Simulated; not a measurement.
# SnO2 (model cell, started as CdI2 type): from the cell to its phonons, part 2 of 3

Aim: the vibrations of SnO2 (model cell, started as CdI2 type), their spectra, and whether the structure is stable.

DFT PBE, scalar-relativistic, plane waves, PAW.

So far: Set-up; Coarse relaxation; Bringing the structure to rest. The relaxed cell has a = 3.228, c = 5.470 Å (conventional setting).

The structure was built from a prototype and need not be the compound's stable phase.

## 4. Relaxing to small forces for the phonons

Phonons need a cell at rest on their own settings, so the relaxation is repeated with tight tolerances on forces and stress, using the mesh and the filling of the phonon run that follows.

Input file input.yaml:

```yaml
crystal:
  lattice:
    - [3.2277636907, 0.0, 0.0]
    - [-1.6138818454, 2.7953253535, 0.0]
    - [0.0, 0.0, 5.4696349356]
  atoms:
    - { symbol: Sn, position: [0.0, 0.0, 0.0] }
    - { symbol: O, position: [0.3333333333, 0.6666666667, 0.1849831943] }
    - { symbol: O, position: [0.6666666667, 0.3333333333, 0.8150168057] }
kpoints:
  mp_grid: { grid: [9, 9, 6] }
hamiltonian:
  xc: pbe
scf:
  occupations: { method: fixed }
output:
  forces: true
  stress: true
  eigenvalues: true
relax:
  adjacent_minimum: "off"
  f_tol: 0.001
  max_steps: 60
  cell: { stress_tol: 0.01 }
```

Started as:

```bash
> dft run input.yaml --threads 4 --pin off --max-ram 7168MiB --backend cpu --events-out ev --progress --plain --runs-dir out
```

Numbers of over 12 decimals in the logs are rounded to 6 here.

Log:

```text
[...]
Crystal: 3 atoms, lattice volume = 49.351 Å³
Basis set: ecut = 420 eV, 979 PW (Γ), exchange–correlation on 48×48×80 points (8 copies of the dense FFT grid, shifted against one another)
Bands: 17, of which v1, the nominal top of the filled ones, is band 13 counted from 1 (12 counted from 0)
Symmetry: 12 space group operations
[...]
k-points: 62 of 486
[...]
--- Relaxed structure (10 steps of the walk, 10 accepted, 5 SCFs on fresh bases) ---
[...]
cell:  # Å, volume = 49.8473 Å³
    - [3.227975, 2.8869411634950858e-11, 3.102995551632822e-18]
    - [-1.613987, 2.795508, -2.0686637010814283e-18]
    - [5.2582080043011125e-18, -1.0119426021834032e-18, 5.523966]
  atoms:
    - { symbol: Sn, position: [0, 0, 0] }
    - { symbol: O, position: [0.333333, 0.666667, 0.183136] }
    - { symbol: O, position: [0.666667, 0.333333, 0.816864] }
[key lines of the parts left out:]
SCF converged after 6 iterations
Free energy (F): -7158.527096 eV
Fermi energy:    4.149849 eV
P = ⅓ Tr σ = 0.0022 GPa (0.022 kbar)
```

Wall time 11 s (4 threads of Arm Neoverse V2, shared host); peak memory 0.37 GiB.

The steps of the relaxation:

| step | energy less that of the first step (eV) | largest force component (eV/Å) | pressure (GPa) | volume (Å³) |
| --- | --- | --- | --- | --- |
| 1 | 0.0000 | 0.0019 | 0.02 | 49.35 |
| 2 | 0.0002 | 0.0022 | 0.00 | 49.40 |
| 3 | 0.0003 | 0.0010 | 0.00 | 49.42 |
| 4 | 0.0004 | 0.0025 | -0.01 | 49.44 |
| 5 | 0.0004 | 0.0002 | 0.00 | 49.45 |
| 6* | 0.0000 | 0.0003 | 0.01 | 49.45 |
| 7 | 0.0004 | 0.0001 | 0.01 | 49.56 |
| 8 | 0.0005 | 0.0000 | 0.00 | 49.59 |
| 9* | -0.0001 | 0.0000 | 0.01 | 49.59 |
| 10 | 0.0003 | 0.0001 | 0.00 | 49.70 |
| 11* | -0.0001 | 0.0000 | 0.01 | 49.70 |
| 12 | 0.0003 | 0.0001 | 0.00 | 49.79 |
| 13* | 0.0000 | 0.0001 | 0.00 | 49.79 |
| 14 | 0.0002 | 0.0000 | 0.00 | 49.85 |
| 15* | 0.0000 | 0.0000 | 0.00 | 49.85 |

Relaxation steps marked * repeat the geometry before them on a plane-wave basis chosen anew for their cell, so energy and pressure can jump there.

The run keeps the 12 symmetry operations that it works with, so distortions that break them were not tested.

| conventional cell, symmetrised | before | after | change |
| --- | --- | --- | --- |
| a (Å) | 3.228 | 3.228 | +0.0 % |
| b (Å) | 3.228 | 3.228 | +0.0 % |
| c (Å) | 5.470 | 5.524 | +1.0 % |
| volume (Å³/atom) | 16.45 | 16.62 | +1.0 % |

The atoms that moved most (Å, as changes of fractional coordinates times the final cell):

| atom | dx | dy | dz | length |
| --- | --- | --- | --- | --- |
| O3 | 0.000 | 0.000 | 0.010 | 0.010 |
| O2 | 0.000 | 0.000 | -0.010 | 0.010 |

The relaxed structure:

```
Sn O
1.0
     3.22797    0.00000    0.00000
    -1.61399    2.79551    0.00000
     0.00000    0.00000    5.52397
Sn O
1 2
Cartesian
  0.0000 0.0000 0.0000
  0.0000 1.8637 1.0116
  1.6140 0.9318 4.5123
```

This step gave:

```yaml
pressure: 0.002245 GPa
gap_on_the_k_mesh: 2.303 eV
volume_per_atom: 16.62 Å³
direct_gap_on_mesh: 2.645 eV
```

The largest force component left is 0.043 meV/Å and the pressure is 0.002 GPa, within the tolerances set. The cell now holds 16.62 Å³/atom.

## 5. Zone-centre response

The zone centre comes first: it holds the modes that light can see, as far as symmetry allows. The response to a homogeneous field gives the Born charges and the dielectric tensor, and its change with displacement the Raman tensors.

Input file input.yaml:

```yaml
crystal:
  lattice:
    - [3.2279749001, 0.0, 0.0]
    - [-1.6139874501, 2.7955082663, 0.0]
    - [0.0, 0.0, 5.5239656407]
  atoms:
    - { symbol: Sn, position: [0.0, 0.0, 0.0] }
    - { symbol: O, position: [0.3333333333, 0.6666666667, 0.1831356204] }
    - { symbol: O, position: [0.6666666667, 0.3333333333, 0.8168643796] }
kpoints:
  mp_grid: { grid: [9, 9, 6] }
hamiltonian:
  xc: pbe
scf:
  occupations: { method: fixed }
output:
  eigenvalues: true
phonons:
  method: dfpt
  dielectric: true
  rigid_motions: translations
  raman: true
```

Log:

```text
[...]
Crystal: 3 atoms, lattice volume = 49.847 Å³
Basis set: ecut = 420 eV, 991 PW (Γ), exchange–correlation on 48×48×80 points (8 copies of the dense FFT grid, shifted against one another)
Bands: 17, of which v1, the nominal top of the filled ones, is band 13 counted from 1 (12 counted from 0)
Symmetry: 12 space group operations
k-points: 140 of 486 (irreducible under 2 space group operations, time reversal used)
[...]
SCF iter   1: F=—  HF=-7158.527300 eV  |F-HF|=—  |Δ(HF+E_count)|=         —  Δρ=2.32e-3  dr2=1.58e-3  ethr=1.77e-3  ⟨swp⟩=5.0  Hψ=10839  notcnv=0  defer=276
[...]
SCF iter   7: F=-7158.527096 eV  HF=-7158.527096 eV  |F-HF|=6.37e-12  |Δ(HF+E_count)|=   8.80e-9  Δρ=4.57e-7  dr2=6.93e-11  ethr=1.00e-12  ⟨swp⟩=8.3  Hψ=17752  notcnv=0
SCF 1 converged in 7 iterations: F = -7158.527096 eV  dr2 = 6.93e-11
[...]
NSCF: frozen V_eff on 4 k-points
DFPT response loops at Γ: preconditioner auto → none (the input reference at scf.mixing.eps_inf says where Resta's filter doesn't serve); β = 0.50; Broyden in place of MSR1
── the response to a field inside a basis, on 14×14×8 k-points: an SCF that follows is theirs, and a resumed run solves both again ──
Bands: 14, of which v1, the nominal top of the filled ones, is band 13 counted from 1 (12 counted from 0)
k-points: 420 of 1568 (irreducible under 4 space group operations)
[...]
Eigensolver: Dense (420 Hₖ)
SCF iter   1: F=—  HF=-7158.532608 eV  |F-HF|=—  |Δ(HF+E_count)|=         —  Δρ=5.82e-4  dr2=2.48e-5  ethr=1.00e-1
[...]
SCF iter   6: F=-7158.532633 eV  HF=-7158.532633 eV  |F-HF|=3.64e-12  |Δ(HF+E_count)|=   1.06e-9  Δρ=2.27e-7  dr2=9.62e-12  ethr=9.67e-12
SCF 1 converged in 6 iterations: F = -7158.532633 eV  dr2 = 9.62e-12
[...]
SCF converged after 7 iterations
Free energy (F): -7158.527096 eV
[...]
Internal energy: -7158.527096 eV  (E = F + TS)
E sigma→0 (E₀):  -7158.527096 eV
Fermi energy:    4.149849 eV
[...]
--- Band table (eV; the first three rows and the last of 140) ---
  k-point 0: bands = [... 9 lower, 2.9757, 3.4038, 3.4038, 3.8076, 6.4527, 10.0345, 14.1172, 15.4558]
  k-point 1: bands = [... 9 lower, 2.9740, 3.4057, 3.4057, 3.6813, 6.6152, 9.9819, 14.1420, 15.4523]
  k-point 2: bands = [... 9 lower, 2.9712, 3.4095, 3.4095, 3.4496, 6.9277, 9.8618, 14.2014, 15.4456]
  k-point 139: bands = [... 9 lower, 1.2684, 2.4954, 3.6930, 4.0890, 9.7835, 12.4122, 13.4908, 15.7320]
--- Phonons (Γ-DFPT): 4 representative perturbations + reference, on 140 of 486 k-points (Σ response iterations 13) ---
  k mesh reduced under 2 symmetry operations, with k and −k counted as one. Each operation leaves every solved perturbation unchanged. A smaller set is not considered because the run solves the response to a homogeneous field
  ASR residual: 2.169e-4 → 0.000e0 eV/Å²; symmetrization residual: 1.875e-5 eV/Å²
  ASR residual per site (eV/Å²): 2.17e-4 1.45e-5 1.45e-5
  Γ frequencies (cm⁻¹): 0.00 0.00 0.00 379.49 379.49 429.85 429.85 474.55 478.02
  ε∞ (high-frequency dielectric tensor):
        4.031461    -0.000000     0.000000
       -0.000000     4.031461     0.000000
        0.000000     0.000000     2.212757
  ε⁰ (static dielectric tensor: ions relaxed, cell fixed):
        9.623317    -0.000000     0.000000
       -0.000000     9.623317     0.000000
        0.000000     0.000000     2.651802
  ε⁰ − ε∞ (ionic part):
        5.591855    -0.000000     0.000000
       -0.000000     5.591855     0.000000
        0.000000     0.000000     0.439045
  softest optical mode at Γ: 379.49 cm⁻¹; the repairs (sum rule, projections) moved no ω² at Γ by more than (1.83 cm⁻¹)²
  Born effective charges Z* (e; rows j = field, columns β = displacement):
    site 0:
         4.53443   -0.00000    0.00000
         0.00000    4.53443    0.00000
         0.00000    0.00000    1.60047
    site 1:
        -2.26721    0.00000   -0.00000
        -0.00000   -2.26721   -0.00000
        -0.00000   -0.00000   -0.80024
    site 2:
        -2.26721    0.00000   -0.00000
        -0.00000   -2.26721   -0.00000
        -0.00000   -0.00000   -0.80024
  Z* charge neutrality: 1.198e-3 e pre-enforcement
  solved inside a basis spanned on kpoints, on 14×14×8 k-points: ε∞ is read to err by 1.0e-2, Z* by 1.5e-2 e (field_mesh: kpoints solves on kpoints); Z* is corrected for what the basis lacks
  Raman tensors (in the event stream and the table raman_tensors.tsv): an entry may err by 3.8e-3 Å², one of the second-order susceptibility by 3.1e-20 pm/V (basis, points and sum rule); their sum over the sites missed zero by 8.882e-16 Å² ahead of its enforcement
  optical modes at Γ without the LO–TO term, one row a degenerate level:
      ω (cm⁻¹)  modes    IR ((D/Å)²/amu)  static Raman (Å⁴/amu)  depolarisation
        379.49      2            37.6412                 0.0000               —
        429.85      2             0.0000                 4.9892           0.750
        474.55      1             0.0000               115.3145           0.020
        478.02      1             2.3447                 0.0000               —
  optical modes at Γ + LO–TO along q̂ = [1.0000, 0.0000, 0.0000]:
      ω (cm⁻¹)  modes    IR ((D/Å)²/amu)  static Raman (Å⁴/amu)  depolarisation
        379.49      1            18.8206                 0.0000               —
        429.85      2             0.0000                 4.9892           0.750
        474.55      1             0.0000               115.3145           0.020
        478.02      1             2.3447                 0.0000               —
        586.31      1            18.8206                 0.0000               —
  optical modes at Γ + LO–TO along q̂ = [0.0000, 1.0000, 0.0000]:
      ω (cm⁻¹)  modes    IR ((D/Å)²/amu)  static Raman (Å⁴/amu)  depolarisation
        379.49      1            18.8206                 0.0000               —
        429.85      2             0.0000                 4.9892           0.750
        474.55      1             0.0000               115.3145           0.020
        478.02      1             2.3447                 0.0000               —
        586.31      1            18.8206                 0.0000               —
  optical modes at Γ + LO–TO along q̂ = [0.0000, 0.0000, 1.0000]:
      ω (cm⁻¹)  modes    IR ((D/Å)²/amu)  static Raman (Å⁴/amu)  depolarisation
        379.49      2            37.6412                 0.0000               —
        429.85      2             0.0000                 4.9892           0.750
        474.55      1             0.0000               115.3145           0.020
        523.30      1             2.3447                 0.0000               —
```

Elapsed: 7.7 min, on 4 threads; peak memory 3 GiB; 30 min of CPU time.

Numbers from this step:

```yaml
sum_rule_residual_before_enforcement: 2.17e-4 eV/Å²
miss_of_the_charge_sum_rule: 0.001198 e
estimated_error_of_the_dielectric_tensor: 0.01005
estimated_error_of_the_born_charges: 0.01544 e
point_group: -3m
highest_optical_mode_at_the_zone_centre_no_lo_to_term: 478.0 cm⁻¹
lowest_optical_zone_centre_mode: 379.5 cm⁻¹
mean_high_frequency_dielectric_constant: 3.425
largest_born_charge_third_of_the_trace: 3.556 e
mean_static_dielectric_constant: 7.299
top_of_the_zone_centre_spectrum_with_the_field: 586.3 cm⁻¹
```

Without the LO-TO term. Patterns of degenerate modes are one choice out of their space. The modes at Γ (shares of kinetic energy by element, %):

| mode | frequency (cm⁻¹) | symmetry | Sn % | O % |
| --- | --- | --- | --- | --- |
| 1 | 0.0 | acoustic | 79 | 21 |
| 2 | 0.0 | acoustic | 79 | 21 |
| 3 | 0.0 | acoustic | 79 | 21 |
| 4 | 379.5 | Eu | 21 | 79 |
| 5 | 379.5 | Eu | 21 | 79 |
| 6 | 429.9 | Eg | 0 | 100 |
| 7 | 429.9 | Eg | 0 | 100 |
| 8 | 474.6 | A1g | 0 | 100 |
| 9 | 478.0 | A2u | 21 | 79 |

Displacements in mode 5 (379.5 cm⁻¹), the largest set to 1:
```
Sn1  0.00 -0.27  0.00
O2   0.00  1.00  0.00
O3   0.00  1.00  0.00
```

Displacements in mode 8 (474.6 cm⁻¹), the largest set to 1:
```
Sn1  0.00  0.00  0.00
O2   0.00  0.00 -1.00
O3   0.00  0.00  1.00
```

Optical modes at the zone centre, without and with the macroscopic field of the longitudinal modes; each column is sorted by frequency, so a row need not hold one and the same mode. Modes with and without the field, by row:

| rank among optical modes | no field (cm⁻¹) | q along (1, 0, 0) (cm⁻¹) | q along (0, 0, 1) (cm⁻¹) |
| --- | --- | --- | --- |
| 1 | 379.5 | 379.5 | 379.5 |
| 2 | 379.5 | 429.9 | 379.5 |
| 3 | 429.9 | 429.9 | 429.9 |
| 4 | 429.9 | 474.6 | 429.9 |
| 5 | 474.6 | 478 | 474.6 |
| 6 | 478 | 586.3 | 523.3 |

Born charge (rows field, columns displacement) (e), principal values of the symmetric part by kind of site:

| atom | atoms with these values | low | middle | high | mean |
| --- | --- | --- | --- | --- | --- |
| Sn1 | 1 | 1.60 | 4.53 | 4.53 | 3.56 |
| O2 | 2 | -2.27 | -2.27 | -0.80 | -1.78 |

In full for Sn1:

```
4.53 0.00 0.00
0.00 4.53 0.00
0.00 0.00 1.60
```

High-frequency dielectric tensor:

```
4.03 0.00 0.00
0.00 4.03 0.00
0.00 0.00 2.21
```

Static dielectric tensor (ions relaxed, fixed cell):

```
9.62 0.00 0.00
0.00 9.62 0.00
0.00 0.00 2.65
```

Transverse modes. Lines of the infrared spectrum (strongest = 100):

| position (cm⁻¹) | label | relative intensity |
| --- | --- | --- |
| 380 | Eu | 100 |
| 430 | Eg | 0.0 |
| 474 | A1g | 0.0 |
| 478 | A2u | 6.2 |

Activity x (w_L - w)^4 (n + 1)/w, 532 nm, 300 K; modes without the macroscopic field alone. Lines of the Raman spectrum (strongest = 100):

| position (cm⁻¹) | label | relative intensity |
| --- | --- | --- |
| 380 | Eu | 0.0 |
| 430 | Eg | 5.0 |
| 474 | A1g | 100 |
| 478 | A2u | 0.0 |

Before it was imposed, the acoustic sum rule was missed by 2.2e-4 eV/Å² and the charge sum rule by 0.0012 e. Small misses are needed for a sound result but don't prove that mesh and cutoff are converged. The lowest optical mode is real, 379 cm⁻¹.

[end of part 2 of 3]

[Logs are printed without paths, hosts, clocks, repeated set-up lines and the standing remarks that a program may print on its own settings, such as how far it seeks lower states.]

[Hosts, paths, dates, database ids (printed as entryN), source tags and the programs' standing remarks are cut or masked in the printed files.]
